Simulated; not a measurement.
# 3-layer honeycomb ZnO (AA') in a perpendicular field, part 2 of 3

Wanted: the out-of-plane response of the 3-layer honeycomb ZnO (AA'). A positive field points along +c.

Plane-wave DFT, PBE-D3(BJ), built-in PAW.

So far. Step 2 (Relaxing the slab): The lattice constant a goes from 3.290 to 3.355 Å.

## (3) Single point, field 0, start network

A sawtooth potential applies the field, turning back in the middle of the vacuum. With the dipole correction the typed value is the field outside the slab. The induced dipole is small, so the SCF threshold is tight.

The cell differs from the one that the last finished run ended in (c 42.600 → 22.744 Å).

Input file input.yaml:

```yaml
crystal:
  lattice:
    - [3.3553347229, 0.0, 0.0]
    - [-1.6776673614, 2.9058051082, 0.0]
    - [0.0, 0.0, 22.7435404093]
  atoms:
    - { symbol: O, position: [0.6666666667, 0.3333333333, 0.3957167546] }
    - { symbol: Zn, position: [0.3333333333, 0.6666666667, 0.3980766952] }
    - { symbol: O, position: [0.3333333333, 0.6666666667, 0.5] }
    - { symbol: Zn, position: [0.6666666667, 0.3333333333, 0.5] }
    - { symbol: O, position: [0.6666666667, 0.3333333333, 0.6042832454] }
    - { symbol: Zn, position: [0.3333333333, 0.6666666667, 0.6019233048] }
kpoints:
  mp_grid: { grid: [18, 18, 1] }
  band_path:
    path: [[0, 0, 0], [0.5, 0, 0], [0.33333333, 0.33333333, 0], [0, 0, 0]]
    npoints: 16
hamiltonian:
  xc: pbe
  dispersion: d3bj
scf:
  occupations: { method: fermi_dirac, width: 0.02585 }
  convergence: { dr2_threshold: 1.0e-10 }
efield:
  axis: 3
  dipole_correction: true
  ramp_position: 0.97
  ramp_width: 0.06
  amplitude: 0
output:
  dos: { projected: true, e_range: [-6, 5] }
  write_potential: true
  write_density: true
  volumetric_format: npy
  elf: true
```

Started as:

```sh
> dft run input.yaml --threads 2 --pin off --max-ram 3072MiB --backend cpu --events-out ev --progress --plain --runs-dir out
```

Numbers of over 12 decimals in the logs are rounded to 6 here.

What it wrote:

```text
[...]
Crystal: 6 atoms, lattice volume = 221.748 Å³
Basis set: ecut = 420 eV, 4361 PW (Γ)
Bands: 33, of which v1, the nominal top of the filled ones, is band 27 counted from 1 (26 counted from 0)
Symmetry: 6 space group operations
k-points: 37 of 324 (time reversal used)
[...]
SCF iter   1: F=—  HF=-11660.763829 eV  |F-HF|=—  |Δ(HF+E_count)|=         —  Δρ=2.02e-3  dr2=5.93e-3  ethr=1.77e-3  p=0.000 e·Å  D=1.16e-13 V/Å  ΔV_dip=-0.00 eV  dr2_dipole=3.18e-11  V_vac-E_F(+/−)=4.78/4.78 eV  ⟨swp⟩=8.8  Hψ=6407  notcnv=0
efield: sawtooth ramp at fractional position 0.9700 (set: `efield.ramp_position`, or a place that a band, a saddle search or an elastic batch's reference lends), width 0.0600; the density the first Hamiltonian is built on has a dipole p = 0.000 e·Å; the dipole correction subtracts the counter field D = 1.16e-13 V/Å, which shifts the + side's vacuum level by -0.00 eV against the − side's; the planar-averaged density in the ramp window peaks in size at 6.1e-6 e/Å³
[...]
SCF iter   2: F=—  HF=-11660.765813 eV  |F-HF|=—  |Δ(HF+E_count)|=   1.98e-3  Δρ=1.37e-3  dr2=3.53e-3  ethr=1.10e-5  p=-0.000 e·Å  D=-3.60e-6 V/Å  ΔV_dip=0.00 eV  dr2_dipole=2.42e-9  V_vac-E_F(+/−)=4.77/4.77 eV  ⟨swp⟩=2.9  Hψ=2830  notcnv=0  defer=42
[...]
SCF iter  11: F=-11660.765564 eV  HF=-11660.765564 eV  |F-HF|=2.27e-10  |Δ(HF+E_count)|=  4.26e-10  Δρ=1.33e-7  dr2=2.99e-11  ethr=1.00e-12  p=0.000 e·Å  D=1.39e-7 V/Å  ΔV_dip=-0.00 eV  dr2_dipole=3.06e-13  V_vac-E_F(+/−)=4.78/4.78 eV  ⟨swp⟩=10.4  Hψ=4084  notcnv=0
SCF 1 converged in 11 iterations: F = -11660.765564 eV  dr2 = 2.99e-11
[...]
NSCF: frozen V_eff on 49 k-points
efield: sawtooth ramp at fractional position 0.9700 (kept from the solve that this one continues, or follows in the run), width 0.0600; the density the first Hamiltonian is built on has a dipole p = 0.000 e·Å; the dipole correction subtracts the counter field D = 1.39e-7 V/Å, which shifts the + side's vacuum level by -0.00 eV against the − side's; the planar-averaged density in the ramp window peaks in size at 8.4e-7 e/Å³
[...]
SCF converged after 11 iterations
Free energy (F): -11660.765564 eV
[...]
Internal energy: -11660.765564 eV  (E = F + TS)
E sigma→0 (E₀):  -11660.765564 eV
Fermi energy:    -0.724108 eV
Dipole field:    D = -0.000001 V/Å  (p = -0.000001 e·Å, saw-weighted, corrected)
Work function:   Φ+ = 4.7818 eV   Φ− = 4.7818 eV
Levels:          The Fermi level and band energies are counted from a zero that moves with the ramp; work functions are not
[...]
--- Band table (eV; the first three rows and the last of 37) ---
  k-point 0: bands = [... 23 lower, -1.5217, -1.5217, -1.4075, -1.4075, -0.0712, 1.2353, 2.8187, 3.8894, ... 2 higher]
  k-point 1: bands = [... 23 lower, -1.6062, -1.5923, -1.5701, -1.4499, 0.1559, 1.3375, 2.8919, 3.9554, ... 2 higher]
  k-point 2: bands = [... 23 lower, -1.9698, -1.7501, -1.7091, -1.5726, 0.6427, 1.6106, 3.0871, 4.1500, ... 2 higher]
  k-point 36: bands = [... 23 lower, -4.2729, -2.5586, -2.4369, -1.8013, 5.6576, 5.6692, 6.2492, 6.5651, ... 2 higher]
```

Run time: 55 s. Hardware: 2 threads of Intel Xeon at 2.50GHz (Skylake/Cascade Lake), shared host; peak memory 0.61 GiB.

Reading the cycles: dr2 is the Hartree energy of the density residual (eV), the measure of convergence; HF is the Harris–Foulkes estimate of the energy, which meets the free energy F at convergence.

Numbers from this step:

```yaml
gap_on_the_k_mesh: 1.336 eV
dipole_along_the_normal: -6.96e-7 e·Å
gap_along_the_path: 1.336 eV
smallest_direct_gap_along_the_path: 1.336 eV
ionisation_energy_upper_face: 5.465 eV
electron_affinity_upper_face: 4.129 eV
gap_the_smaller_of_path_and_mesh: 1.336 eV
```

Running mean over a fixed 2.7 Å (it still follows the layers) of the planar mean; the ramp of the sawtooth is left out. Electron's electrostatic potential energy less the Fermi level against z:

z (Å), electron's electrostatic potential energy less the Fermi level (eV) and a bar from the least value:
```
      3.0       4.78 ##############################
      3.5       4.78 ##############################
      4.0       4.78 ##############################
      4.5       4.78 ##############################
      5.0       4.78 ##############################
      5.5       4.78 ##############################
      6.0       4.75 ##############################
      6.5       4.66 ##############################
      7.0       4.17 ############################
      7.5       2.02 ######################
      8.0      -1.07 #############
      8.5      -2.72 ########
      9.0      -3.23 #######
      9.5      -3.99 #####
     10.0      -5.40 #
     10.5      -5.24 #
     11.0      -3.98 #####
     11.5      -3.71 #####
     12.0      -4.59 ###
     12.5      -5.60 
     13.0      -4.74 ##
     13.5      -3.47 ######
     14.0      -3.01 #######
     14.5      -2.13 ##########
     15.0       0.46 ##################
     15.5       3.39 ##########################
     16.0       4.52 #############################
     16.5       4.73 ##############################
     17.0       4.77 ##############################
     17.5       4.78 ##############################
     18.0       4.78 ##############################
     18.5       4.78 ##############################
     19.0       4.78 ##############################
     19.5       4.78 ##############################
```

The density of states has structure finer than the step of the table below, so its rows give means over 0.2 eV, whole bins alone (the curve runs from -6 to 2.63 eV). Peaks (eV: height): -5.94: 24.7, -5.78: 25.5, -5.72: 22.6, -5.45: 36.3, -5.23: 62.3, -5.06: 42.9, -4.87: 25.6.

Density of states against energy, zero at the Fermi level of the run, which the smearing sets inside the gap; means over each step:

| energy (eV) | density of states (states/eV a cell) |
| --- | --- |
| -5.8 | 17.9 |
| -5.6 | 7.86 |
| -5.4 | 14.0 |
| -5.2 | 20.7 |
| -5.0 | 20.5 |
| -4.8 | 7.02 |
| -4.6 | 0.180 |
| -4.4 | 0.842 |
| -4.2 | 8.16 |
| -4.0 | 5.93 |
| -3.8 | 5.18 |
| -3.6 | 4.37 |
| -3.4 | 2.95 |
| -3.2 | 3.23 |
| -3.0 | 4.54 |
| -2.8 | 5.10 |
| -2.6 | 4.51 |
| -2.4 | 5.48 |
| -2.2 | 5.54 |
| -2.0 | 3.93 |
| -1.8 | 2.54 |
| -1.6 | 5.38 |
| -1.4 | 10.9 |
| -1.2 | 8.11 |
| -1.0 | 2.09 |
| -0.8 | 0.967 |
| -0.6 | 0.0296 |
| -0.4 | 0 |
| -0.2 | 0 |
| 0.0 | 0 |
| 0.2 | 0 |
| 0.4 | 0 |
| 0.6 | 0.00438 |
| 0.8 | 0.0979 |
| 1.0 | 0.123 |
| 1.2 | 0.148 |
| 1.4 | 0.167 |
| 1.6 | 0.186 |
| 1.8 | 0.206 |
| 2.0 | 0.359 |
| 2.2 | 0.489 |
| 2.4 | 0.531 |

Projected DOS per atom over height of the atomic layer and energy from the Fermi level. Layers: ZnO ZnO ZnO from below.

Ten even steps from '0' (0.00 states/eV) to '9' (3.79 states/eV), each cell a mean:
```
000
000
000
000
000
000
000
000
000
212
343
111
212
212
121
111
222
222
000
898
636
767
```
Columns: height of the atomic layer (Å) from 9.03 to 13.7; rows upwards: energy from the Fermi level (eV) from -5.96 to 2.59.

The electronic bands at the labelled points (eV, zero at the Fermi level of the run, which the smearing sets inside the gap):

```
  point  band 24  band 25  band 26  band 27  band 28  band 29  band 30  band 31
      Γ    -0.80    -0.80    -0.68    -0.68     0.65     1.96     3.54     4.61
halfway    -1.64    -1.60    -1.40    -1.27     2.89     3.40     4.53     5.79
      M    -2.38    -2.19    -1.48    -1.31     5.09     5.23     5.35     6.66
halfway    -2.80    -2.16    -1.51    -1.18     5.73     5.84     5.94     6.95
      K    -3.55    -1.83    -1.71    -1.08     6.38     6.39     6.97     7.29
halfway    -2.05    -1.80    -1.52    -1.25     3.43     3.83     4.82     6.13
      Γ    -0.80    -0.80    -0.68    -0.68     0.65     1.96     3.54     4.61
```

ELF in the ca plane at fractional y = 0.333, with atoms of O and Zn within 0.2 Å of it. It is the smooth field of the valence electrons, not physical close to the nuclei.

Ten even steps from '0' (0.00) to '9' (0.82), each cell a mean:
```
00000000000000000013577631111111146775210000
00000000000000000136999972110011389998520000
00000000000000000147985982100011398599631000
00000000000000000137997982100011399799631000
00000000000000000025799851111111268987410000
00000000000000000012344321122211123443100000
00000000000000000001111110145531011111100000
00000000000000000001111110246541011111000000
00000000000000000001122110123321011221100000
```
Columns run along c (16.0 Å, from fractional 0.05 to 0.75 of the cell), rows up along a (3.4 Å). Atoms in or near the plane, at fractional coordinates: O at (0.40, 0.67), Zn at (0.50, 0.67), O at (0.60, 0.67).

Electrostatic potential energy in the ca plane at fractional y = 0.333, with atoms of O and Zn within 0.2 Å of it. With pseudopotentials it is smooth inside the atoms' cores, unlike the true potential.

Ten even steps from '0' (-39 eV) to '9' (5 eV), each cell a mean:
```
99999999999999999999988899875578998889999999
99999999999999999999831489720137983149999999
99999999999999999999600178510026960017999999
99999999999999999999710289610027971028999999
99999999999999999999965799852358996579999999
99999999999999999999988899987789998899999999
99999999999999999999987889999999988789999999
99999999999999999999887889999999987789999999
99999999999999999999988899998899998889999999
```
Columns run along c (16.0 Å, from fractional 0.05 to 0.75 of the cell; values clipped at the 3rd and 97th percentile), rows up along a (3.4 Å). Atoms in or near the plane, at fractional coordinates: O at (0.40, 0.67), Zn at (0.50, 0.67), O at (0.60, 0.67).

Valence density in the ca plane at fractional y = 0.333, with atoms of O and Zn within 0.2 Å of it. It is the smooth field of the valence electrons, not physical close to the nuclei.

Ten steps, logarithmic in the rise over the least value, from '0' (0 e/Å³) to '9' (27 e/Å³), each cell a mean:
```
00000000000000000000122210112210012221000000
00000000000000000001255421146631124542000000
00000000000000000001367531269952136763100000
00000000000000000001356521258841135652000000
00000000000000000000234311124421123431000000
00000000000000000000112110011110011210000000
00000000000000000000011100011110001110000000
00000000000000000000011100011110001110000000
00000000000000000000011100011110011110000000
```
Columns run along c (16.0 Å, from fractional 0.05 to 0.75 of the cell), rows up along a (3.4 Å). Atoms in or near the plane, at fractional coordinates: O at (0.40, 0.67), Zn at (0.50, 0.67), O at (0.60, 0.67).

The gap is 1.34 eV, with the valence edge 5.47 eV and the conduction edge 4.13 eV under the upper vacuum level.

## (4) Single point, field 0.1 V/Å

input.yaml, as its differences from that of step 3:

```diff
@@ -26,7 +26,6 @@
   dipole_correction: true
-  ramp_position: 0.97
-  ramp_width: 0.06
-  amplitude: 0
+  ramp_position: 0.9502
+  ramp_width: 0.0997
+  amplitude: 0.1
 output:
-  dos: { projected: true, e_range: [-6, 5] }
   write_potential: true
@@ -34,2 +33 @@
   volumetric_format: npy
-  elf: true
```

What it wrote:

```text
[...]
Crystal: 6 atoms, lattice volume = 221.748 Å³
Basis set: ecut = 420 eV, 4361 PW (Γ)
Bands: 33, of which v1, the nominal top of the filled ones, is band 27 counted from 1 (26 counted from 0)
Symmetry: 6 space group operations
k-points: 37 of 324 (time reversal used)
[...]
k-point 0: bands = [... 23 lower, -1.5336, -1.5336, -1.3950, -1.3950, -0.0739, 1.2343, 2.8117, 3.6007, ... 2 higher]
  k-point 1: bands = [... 23 lower, -1.6353, -1.5813, -1.5621, -1.4380, 0.1529, 1.3366, 2.8841, 3.6647, ... 2 higher]
  k-point 2: bands = [... 23 lower, -1.9711, -1.7464, -1.7188, -1.5622, 0.6388, 1.6100, 3.0776, 3.8534, ... 2 higher]
  k-point 36: bands = [... 23 lower, -4.2710, -2.5614, -2.4372, -1.7994, 5.5747, 5.7502, 6.2481, 6.5633, ... 2 higher]
[key lines of the parts left out:]
SCF converged after 15 iterations
Free energy (F): -11660.767153 eV
Fermi energy:    -0.719415 eV
Dipole field:    D = 0.025931 V/Å  (p = 0.031777 e·Å, saw-weighted, corrected)
```

The job ended after 63 s (2 threads; peak memory 0.59 GiB).

The dipole is 0.0318 e·Å, and the gap 1.321 eV.

## (5) Atoms held, field -0.1 V/Å

input.yaml, as its differences from that of step 4:

```diff
@@ -28,3 +28,3 @@
   ramp_width: 0.0997
-  amplitude: 0.1
+  amplitude: -0.1
 output:
```

What it wrote:

```text
[...]
Crystal: 6 atoms, lattice volume = 221.748 Å³
Basis set: ecut = 420 eV, 4361 PW (Γ)
Bands: 33, of which v1, the nominal top of the filled ones, is band 27 counted from 1 (26 counted from 0)
Symmetry: 6 space group operations
k-points: 37 of 324 (time reversal used)
[...]
k-point 0: bands = [... 23 lower, -1.5334, -1.5334, -1.3949, -1.3949, -0.0737, 1.2345, 2.8118, 3.6007, ... 2 higher]
  k-point 1: bands = [... 23 lower, -1.6351, -1.5812, -1.5619, -1.4379, 0.1530, 1.3368, 2.8842, 3.6648, ... 2 higher]
  k-point 2: bands = [... 23 lower, -1.9710, -1.7463, -1.7186, -1.5620, 0.6390, 1.6102, 3.0777, 3.8534, ... 2 higher]
  k-point 36: bands = [... 23 lower, -4.2709, -2.5613, -2.4370, -1.7992, 5.5749, 5.7503, 6.2482, 6.5635, ... 2 higher]
[key lines of the parts left out:]
SCF converged after 15 iterations
Free energy (F): -11660.767153 eV
Fermi energy:    -0.719247 eV
Dipole field:    D = -0.025931 V/Å  (p = -0.031777 e·Å, saw-weighted, corrected)
```

Wall time 64 s (2 threads); peak memory 0.6 GiB.

The dipole is -0.0318 e·Å, and the gap 1.321 eV.

## (6) Atoms held, field 0.2 V/Å

input.yaml, as its differences from that of step 5:

```diff
@@ -28,3 +28,3 @@
   ramp_width: 0.0997
-  amplitude: -0.1
+  amplitude: 0.2
 output:
```

What it wrote:

```text
[...]
Crystal: 6 atoms, lattice volume = 221.748 Å³
Basis set: ecut = 420 eV, 4361 PW (Γ)
Bands: 33, of which v1, the nominal top of the filled ones, is band 27 counted from 1 (26 counted from 0)
Symmetry: 6 space group operations
k-points: 37 of 324 (time reversal used)
[...]
k-point 0: bands = [... 23 lower, -1.5598, -1.5598, -1.3665, -1.3665, -0.0819, 1.2314, 2.7792, 3.2403, ... 2 higher]
  k-point 1: bands = [... 23 lower, -1.6683, -1.6066, -1.5252, -1.4104, 0.1441, 1.3340, 2.8482, 3.3070, ... 2 higher]
  k-point 2: bands = [... 23 lower, -1.9746, -1.7418, -1.7358, -1.5368, 0.6275, 1.6080, 3.0344, 3.5009, ... 2 higher]
  k-point 36: bands = [... 23 lower, -4.2653, -2.5697, -2.4380, -1.7937, 5.4846, 5.8349, 6.2448, 6.5580, ... 2 higher]
[key lines of the parts left out:]
SCF converged after 15 iterations
Free energy (F): -11660.771920 eV
Fermi energy:    -0.709338 eV
Dipole field:    D = 0.051870 V/Å  (p = 0.063565 e·Å, saw-weighted, corrected)
```

Elapsed: 62 s, on 2 threads; peak memory 0.59 GiB; 1.8 min of CPU time.

The dipole is 0.0636 e·Å, and the gap 1.285 eV.

(Part 2 of 3 ends here.)

[Logs are printed without paths, hosts, clocks, repeated set-up lines and the standing remarks that a program may print on its own settings, such as how far it seeks lower states.]

[Hosts, paths, dates, database ids (printed as entryN), source tags and the programs' standing remarks are cut or masked in the printed files.]

[Maps of the electrostatic potential energy from the program leave out the sawtooth potential of an applied field or a dipole correction, so their vacuum need not be flat; planar profiles and work functions include it.]
